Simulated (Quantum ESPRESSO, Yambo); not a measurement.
An input for Yambo 5.3.0 (Te2W (2H monolayer)):

```
optics
bss
bse
em1s
dipoles
rim_cut
rim_w
RandQpts= 3000000
RandGvec= 100 RL
CUTGeo= "slab z"
RandGvecW= 9 RL
Chimod= "HARTREE"
BSKmod= "SEX"
BSEmod= "resonant"
BSSmod= "d"
BSENGexx= 1 RL
BSENGBlk= 4 Ry
% BSEQptR
 1 | 1 |
%
% BSEBands
 29 | 34 |
%
% BEnRange
 0 | 4 | eV
%
% BDmRange
 0.05 | 0.05 | eV
%
BEnSteps= 81
% BLongDir
 1 | 0 | 0 |
%
% BndsRnXs
 23 | 53 |
%
NGsBlkXs= 4 Ry
% LongDrXs
 1 | 1 | 0 |
%
% KfnQP_E
 0.709 | 1.0 | 1.0 |
%
WRbsWF
FFTGvecs= 40 Ry
```

```sh
OMP_NUM_THREADS=2 mpirun -n 2 yambo -F bse11.in -J bse11,bse10_W -C bse11 > bse11.log
```

The stored states that it reads are on a 18×18×1 mesh. The cell holds 3 atoms: 1 W and 2 Te. Its edges and angles: a = 3.563 Å, b = 3.563 Å, c = 17.000 Å, α = 90.0°, β = 90.0°, γ = 120.0°. Vacuum lies along c.

Estimate wall time and host memory on 2 MPI ranks of Arm Neoverse V2, shared host.

It took 1.7 min; on shared hardware allow 51 s to 3.4 min. Peak host memory was 1.1 GiB.

The kernel grows as the square of the matrix size, and full diagonalisation as its cube.

[Paths, hosts, dates, memory and timing lines, banners, echoed tables and standing remarks are left out of the program output.]

[Logs are printed without paths, hosts, clocks, repeated set-up lines and the standing remarks that a program may print on its own settings, such as how far it seeks lower states.]

[Runs of the session that timed out or met a known fault of the program may be left out.]

[Hosts, paths, dates, database ids (printed as entryN), source tags and the programs' standing remarks are cut or masked in the printed files.]

[This study's Quantum ESPRESSO runs used version 7.5.]
